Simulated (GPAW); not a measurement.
# Work function of 1T-CaI2 monolayer at several levels

How far do functional and basis move the work function of 1T-CaI2 monolayer? Where a layer proves gapped, the work function hangs on where the smearing puts the Fermi level, and the band edges take its place.

Calculated with GPAW 26.7.0; GPAW, PAW setups; layer in a repeated cell with vacuum, relaxation of atoms and in-plane cell, in the first sound run; inputs show where later runs differ.

### Step 1. The structure

The cell holds 3 atoms: 2 I and 1 Ca. Its edges and angles: a = 4.550 Å, b = 4.550 Å, c = 17.224 Å, α = 90.0°, β = 90.0°, γ = 120.0°. Vacuum lies along c.

### Step 2. Relaxing the atoms

The atoms are relaxed first, since the surface dipole, and with it the work function, follows the positions of the outer layers.

File run.py:

```python
import json
import numpy as np
from ase import Atoms
from ase.filters import FrechetCellFilter
from ase.optimize import BFGS
from gpaw import GPAW, PW

slab = Atoms(
    ['I', 'Ca', 'I'],
    positions=[
        [2.27500, 1.31347, 7.00000],
        [0.00000, 0.00000, 8.61180],
        [-0.00000, 2.62694, 10.22359]],
    cell=[[4.55, 0.0, 0.0], [-2.275, 3.94042, 0.0], [0.0, 0.0, 17.2236]],
    pbc=[True, True, True])

slab.calc = GPAW(mode=PW(600), xc='PBE', kpts={'size': (9, 9, 1), 'gamma': True},
                 occupations={'name': 'fermi-dirac', 'width': 0.05}, nbands='160%',
                 convergence={'density': 1e-05}, maxiter=200,
                 symmetry={'tolerance': 1e-3}, txt='slab.txt')
result = {}
# The in-plane cell is free; stress needs a cell that repeats along all three vectors
path = []
opt = BFGS(FrechetCellFilter(slab, mask=[1, 1, 0, 0, 0, 1]), maxstep=0.2)
opt.attach(lambda: path.append((slab.get_potential_energy(), slab.positions.tolist(), slab.get_forces().tolist())))
result['relaxed'] = bool(opt.run(fmax=0.02, steps=45))
result['path'] = path
result['cell'] = slab.cell.tolist()
print('in-plane lattice', slab.cell.cellpar().round(4)[[0, 1, 5]])
energy = slab.get_potential_energy()
fermi = slab.calc.get_fermi_level()
v = slab.calc.get_electrostatic_potential().mean((0, 1)) - fermi
n = slab.calc.get_pseudo_density().mean((0, 1))
L = slab.cell[2, 2]
z = np.arange(len(v)) * L / len(v)
low, high = slab.positions[:, 2].min(), slab.positions[:, 2].max()
below, above = np.interp([low - 4.8, high + 4.8], z, v)
slopes = [np.interp(x, z, np.gradient(v, z)) for x in (low - 4.8, high + 4.8)]
eps = np.array([[slab.calc.get_eigenvalues(k, s) for k in range(len(slab.calc.get_ibz_k_points()))]
                for s in range(slab.calc.get_number_of_spins())]) - fermi
top, bottom = eps[eps < 0].max(), eps[eps > 0].min()
dipole = slab.get_dipole_moment()[2]
print(f'energy {energy:.4f} eV, Fermi level {fermi:.4f} eV, dipole {dipole:.5f} e A')
print(f'potential 4.8 A off the faces, from the Fermi level: lower {below:.4f} eV, upper {above:.4f} eV')
print(f'slope of the potential there: lower {slopes[0]:.5f}, upper {slopes[1]:.5f} eV/A')
print(f'nearest levels on the mesh: {top:.4f} and {bottom:.4f} eV')
print('magnetic moment', round(slab.get_magnetic_moment(), 3))
result.update(energy=energy, fermi=fermi, dipole=dipole, below=below, above=above, slopes=slopes, edges=[top, bottom],
              z=z.tolist(), v=v.tolist(), n=n.tolist(), positions=slab.positions.tolist(),
              forces=slab.get_forces(apply_constraint=False).tolist(), moments=slab.get_magnetic_moments().tolist())
json.dump(result, open('result.json', 'w'))
```

Started as:

```bash
$ OMP_NUM_THREADS=1 OPENBLAS_NUM_THREADS=1 python run.py
```

Log:

```text
Step          Energy          fmax
BFGS:    0       -9.889931        0.560180
BFGS:    1       -9.903652        0.507588
BFGS:    2       -9.960190        0.125597
BFGS:    3       -9.961452        0.100653
BFGS:    4       -9.962311        0.121048
BFGS:    5       -9.964531        0.145887
BFGS:    6       -9.967895        0.145400
BFGS:    7       -9.971450        0.096919
BFGS:    8       -9.973126        0.032259
BFGS:    9       -9.973423        0.005303
in-plane lattice [  4.5454   4.5454 120.    ]
energy -9.9734 eV, Fermi level -1.6366 eV, dipole 0.00005 e A
potential 4.8 A off the faces, from the Fermi level: lower 4.9359 eV, upper 4.9362 eV
slope of the potential there: lower -0.00017, upper 0.00006 eV/A
nearest levels on the mesh: -1.8138 and 2.1310 eV
magnetic moment 0.0
```

It took 7.2 min on 1 thread of Arm Neoverse V1, shared host; peak memory 0.39 GiB.

This step gave:

| Quantity | Value |
| --- | --- |
| dipole along the normal | 5.45e-5 e·Å |
| levels nearest the Fermi level on the mesh | -1.814, 2.131 eV from the Fermi level |

Electrostatic potential energy of an electron (without an applied field's), less the Fermi level, planar mean against z:

```
z (Å)  electrostatic potential energy of an electron (without an applied field's), less the Fermi level, planar mean (eV)
    0                                                                                                                4.94
    1                                                                                                                4.94
    2                                                                                                                4.94
    3                                                                                                                4.94
    4                                                                                                                4.93
    5                                                                                                                4.75
    6                                                                                                                1.32
    7                                                                                                               -10.9
    8                                                                                                               -2.45
    9                                                                                                               -4.57
   10                                                                                                               -7.44
   11                                                                                                               -1.61
   12                                                                                                                4.56
   13                                                                                                                4.92
   14                                                                                                                4.94
   15                                                                                                                4.94
   16                                                                                                                4.94
   17                                                                                                                4.94
```

Table of pseudo valence density, planar mean by z:

```
z (Å)  pseudo valence density, planar mean (e/Å³)
 0.00                                           0
 0.53                                           0
 0.88                                           0
 1.41                                           0
 1.76                                           0
 2.28                                      2.8e-6
 2.81                                      1.3e-5
 3.16                                      3.8e-5
 3.69                                      1.9e-4
 4.22                                      9.1e-4
 4.57                                     0.00260
 5.10                                      0.0126
 5.45                                      0.0349
 5.98                                       0.135
 6.50                                       0.200
 6.85                                       0.110
 7.38                                       0.242
 7.91                                       0.201
 8.26                                       0.354
 8.79                                       0.481
 9.14                                       0.252
 9.67                                       0.220
10.19                                       0.156
10.55                                       0.140
11.07                                       0.186
11.60                                      0.0567
11.95                                      0.0211
12.48                                     0.00440
12.83                                     0.00153
13.36                                      3.2e-4
13.88                                      6.5e-5
14.24                                      2.3e-5
14.76                                      4.5e-6
15.29                                      1.1e-6
15.64                                           0
16.17                                           0
16.52                                           0
17.05                                           0
```

The relaxation lowered the energy of the cell by 0.0835 eV (energies extrapolated to zero smearing; the optimiser's log prints free energies). The largest force left on a free atom is 0.0053 eV/Å.

### Step 3. The slab's potential

The work function is the vacuum plateau of the electrostatic potential less the Fermi level; a dipole layer lets the two faces have plateaus of their own.

This step: GPAW, PAW setups; slab in vacuum (GPAW 26.7.0).

The cell differs from the one that the last finished run ended in (c 17.224 → 17.537 Å).

run.py, as its differences from that of step 2:

```diff
@@ -3,4 +3,2 @@
 from ase import Atoms
-from ase.filters import FrechetCellFilter
-from ase.optimize import BFGS
 from gpaw import GPAW, PW
@@ -10,21 +8,14 @@
     positions=[
-        [2.27500, 1.31347, 7.00000],
-        [0.00000, 0.00000, 8.61180],
-        [-0.00000, 2.62694, 10.22359]],
-    cell=[[4.55, 0.0, 0.0], [-2.275, 3.94042, 0.0], [0.0, 0.0, 17.2236]],
-    pbc=[True, True, True])
+        [2.27271, 1.31215, 7.00000],
+        [0.00000, 0.00000, 8.76841],
+        [0.00000, 2.62429, 10.53681]],
+    cell=[[4.54542, -0.0, 0.0], [-2.27271, 3.93645, 0.0], [0.0, 0.0, 17.5368]],
+    pbc=[True, True, False])
 
-slab.calc = GPAW(mode=PW(600), xc='PBE', kpts={'size': (9, 9, 1), 'gamma': True},
+slab.calc = GPAW(mode=PW(400), xc='PBE', kpts={'size': (9, 9, 1), 'gamma': True},
                  occupations={'name': 'fermi-dirac', 'width': 0.05}, nbands='160%',
                  convergence={'density': 1e-05}, maxiter=200,
+                 poissonsolver={'dipolelayer': 'xy'},
                  symmetry={'tolerance': 1e-3}, txt='slab.txt')
 result = {}
-# The in-plane cell is free; stress needs a cell that repeats along all three vectors
-path = []
-opt = BFGS(FrechetCellFilter(slab, mask=[1, 1, 0, 0, 0, 1]), maxstep=0.2)
-opt.attach(lambda: path.append((slab.get_potential_energy(), slab.positions.tolist(), slab.get_forces().tolist())))
-result['relaxed'] = bool(opt.run(fmax=0.02, steps=45))
-result['path'] = path
-result['cell'] = slab.cell.tolist()
-print('in-plane lattice', slab.cell.cellpar().round(4)[[0, 1, 5]])
 energy = slab.get_potential_energy()
```

Log:

```text
energy -9.9464 eV, Fermi level -1.0487 eV, dipole 0.00032 e A
potential 4.8 A off the faces, from the Fermi level: lower 4.2900 eV, upper 4.2883 eV
slope of the potential there: lower -0.00012, upper 0.00012 eV/A
nearest levels on the mesh: -2.4606 and 1.4829 eV
magnetic moment 0.0
```

It took 29 s on 1 thread; peak memory 0.21 GiB.

This step gave:

* dipole along the normal: 3.19e-4 e·Å
* levels nearest the Fermi level on the mesh: -2.461, 1.483 eV from the Fermi level
* upper work function: 4.288 eV
* lower work function: 4.290 eV
* upper ionisation energy: 6.749 eV

Table of electrostatic potential energy of an electron (without an applied field's), less the Fermi level, planar mean by z:

```
z (Å)  electrostatic potential energy of an electron (without an applied field's), less the Fermi level, planar mean (eV)
    0                                                                                                                4.29
    1                                                                                                                4.29
    2                                                                                                                4.29
    3                                                                                                                4.29
    4                                                                                                                4.28
    5                                                                                                                4.17
    6                                                                                                                1.95
    7                                                                                                               -12.3
    8                                                                                                               -2.46
    9                                                                                                               -6.98
   10                                                                                                               -5.52
   11                                                                                                               -5.18
   12                                                                                                                3.69
   13                                                                                                                4.26
   14                                                                                                                4.29
   15                                                                                                                4.29
   16                                                                                                                4.29
   17                                                                                                                4.29
```

The pseudo valence density, planar mean oscillates, so the rows of the table below give means over windows of 1.08 Å about each position, cut where the curve ends. Its maxima inside the range that stand out by 2 % of the span (Å: e/Å³): 6.5: 0.219, 7.6: 0.239, 8.9: 0.518, 10.0: 0.239, 11.0: 0.218. Its minima: 6.9: 0.115, 8.0: 0.195, 9.5: 0.195, 10.6: 0.115.

Table of pseudo valence density, planar mean by z; means over each step:

z (Å), pseudo valence density, planar mean (e/Å³) and a bar:
```
     2.70      0.000 
     3.78      0.000 
     4.86      0.006 #
     5.94      0.101 #########
     7.02      0.177 ###############
     8.10      0.276 ########################
     9.18      0.344 ##############################
    10.26      0.183 ################
    11.34      0.140 ############
    12.42      0.013 #
    13.50      0.001 
    14.58      0.000
```

The layer is gapped, so the Fermi level lies somewhere inside the gap, set by smearing and numerics, and these work functions are no property of the material; the band edges below the vacuum level are. The potential is flat to 1.2e-4 eV/Å where it is read, so the vacuum is wide enough.

### Step 4. Self-consistent run: xc = "vdW-DF2"

The same geometry under vdW-DF2, to see how far the functional moves the levels against the vacuum (the van der Waals functionals take revPBE setups).

run.py, as its differences from that of step 3:

```diff
@@ -14,3 +14,3 @@
 
-slab.calc = GPAW(mode=PW(400), xc='PBE', kpts={'size': (9, 9, 1), 'gamma': True},
+slab.calc = GPAW(mode=PW(400), xc='vdW-DF2', kpts={'size': (9, 9, 1), 'gamma': True},
                  occupations={'name': 'fermi-dirac', 'width': 0.05}, nbands='160%',
```

Log:

```text
energy -256.4776 eV, Fermi level -1.2989 eV, dipole 0.00032 e A
potential 4.8 A off the faces, from the Fermi level: lower 4.6403 eV, upper 4.6387 eV
slope of the potential there: lower -0.00029, upper 0.00029 eV/A
nearest levels on the mesh: -2.3793 and 1.1849 eV
magnetic moment 0.0
```

Elapsed: 45 s, on 1 thread; peak memory 0.39 GiB.

Numbers from this step:

* dipole along the normal: 3.18e-4 e·Å
* levels nearest the Fermi level on the mesh: -2.379, 1.185 eV from the Fermi level
* upper work function: 4.639 eV
* lower work function: 4.640 eV
* upper ionisation energy: 7.018 eV

Electrostatic potential energy of an electron (without an applied field's), less the Fermi level, planar mean against z:

z (Å), electrostatic potential energy of an electron (without an applied field's), less the Fermi level, planar mean (eV) and a bar from the least value:
```
      0.0        4.6 ##############################
      0.5        4.6 ##############################
      1.0        4.6 ##############################
      1.5        4.6 ##############################
      2.0        4.6 ##############################
      2.5        4.6 ##############################
      3.0        4.6 ##############################
      3.5        4.6 ##############################
      4.0        4.6 ##############################
      4.5        4.6 ##############################
      5.0        4.5 ##############################
      5.5        4.0 #############################
      6.0        2.2 ##########################
      6.5       -4.3 ##############
      7.0      -12.2 
      7.5       -6.0 ###########
      8.0       -2.5 #################
      8.5       -6.6 ##########
      9.0       -7.0 #########
      9.5       -2.6 #################
     10.0       -5.5 ############
     10.5      -12.3 
     11.0       -5.1 #############
     11.5        1.9 #########################
     12.0        4.0 #############################
     12.5        4.5 ##############################
     13.0        4.6 ##############################
     13.5        4.6 ##############################
     14.0        4.6 ##############################
     14.5        4.6 ##############################
     15.0        4.6 ##############################
     15.5        4.6 ##############################
     16.0        4.6 ##############################
     16.5        4.6 ##############################
     17.0        4.6 ##############################
```

The pseudo valence density, planar mean oscillates, so the rows of the table below give means over windows of 1.08 Å about each position, cut where the curve ends. Its maxima inside the range that stand out by 2 % of the span (Å: e/Å³): 6.5: 0.218, 7.6: 0.239, 8.9: 0.518, 10.0: 0.239, 11.0: 0.218. Its minima: 6.9: 0.115, 8.0: 0.194, 9.5: 0.194, 10.6: 0.115.

Pseudo valence density, planar mean against z; means over each step:

```
z (Å)  pseudo valence density, planar mean (e/Å³)
 2.70                                      1.4e-5
 3.78                                      2.9e-4
 4.86                                     0.00655
 5.94                                       0.101
 7.02                                       0.177
 8.10                                       0.276
 9.18                                       0.344
10.26                                       0.183
11.34                                       0.140
12.42                                      0.0136
13.50                                      6.3e-4
14.58                                      2.8e-5
```

Force by atom:

```
atom  x (eV/Å)  y (eV/Å)  z (eV/Å)   size
  I1     0.000     0.000    -0.209  0.209
 Ca2     0.000     0.000     0.000  0.000
  I3     0.000     0.000     0.209  0.209
```

The highest filled level lies 2.38 eV under the Fermi level, so the ionisation energy from the upper face is 4.639 + 2.38 = 7.018 eV, against 6.749 eV in the base run.

### Step 5. OptPBE vdW: xc = "optPBE-vdW"

The same geometry under optPBE-vdW, to see how far the functional moves the levels against the vacuum (the van der Waals functionals take revPBE setups).

run.py, as its differences from that of step 4:

```diff
@@ -14,3 +14,3 @@
 
-slab.calc = GPAW(mode=PW(400), xc='vdW-DF2', kpts={'size': (9, 9, 1), 'gamma': True},
+slab.calc = GPAW(mode=PW(400), xc='optPBE-vdW', kpts={'size': (9, 9, 1), 'gamma': True},
                  occupations={'name': 'fermi-dirac', 'width': 0.05}, nbands='160%',
```

Log:

```text
energy -46.9120 eV, Fermi level -1.0567 eV, dipole 0.00032 e A
potential 4.8 A off the faces, from the Fermi level: lower 4.3498 eV, upper 4.3481 eV
slope of the potential there: lower -0.00015, upper 0.00015 eV/A
nearest levels on the mesh: -2.5874 and 1.3893 eV
magnetic moment 0.0
```

Elapsed: 45 s, on 1 thread; peak memory 0.39 GiB.

Numbers from this step:

| Property | Result |
| --- | --- |
| levels nearest the Fermi level on the mesh | -2.587, 1.389 eV from the Fermi level |
| upper work function | 4.348 eV |
| lower work function | 4.350 eV |
| upper ionisation energy | 6.936 eV |

The highest filled level lies 2.59 eV under the Fermi level, so the ionisation energy from the upper face is 4.348 + 2.59 = 6.936 eV, against 6.749 eV in the base run.

(Continued in part 2 of 2.)

[Logs are printed without paths, hosts, clocks, repeated set-up lines and the standing remarks that a program may print on its own settings, such as how far it seeks lower states.]

[Hosts, paths, dates, database ids (printed as entryN), source tags and the programs' standing remarks are cut or masked in the printed files.]
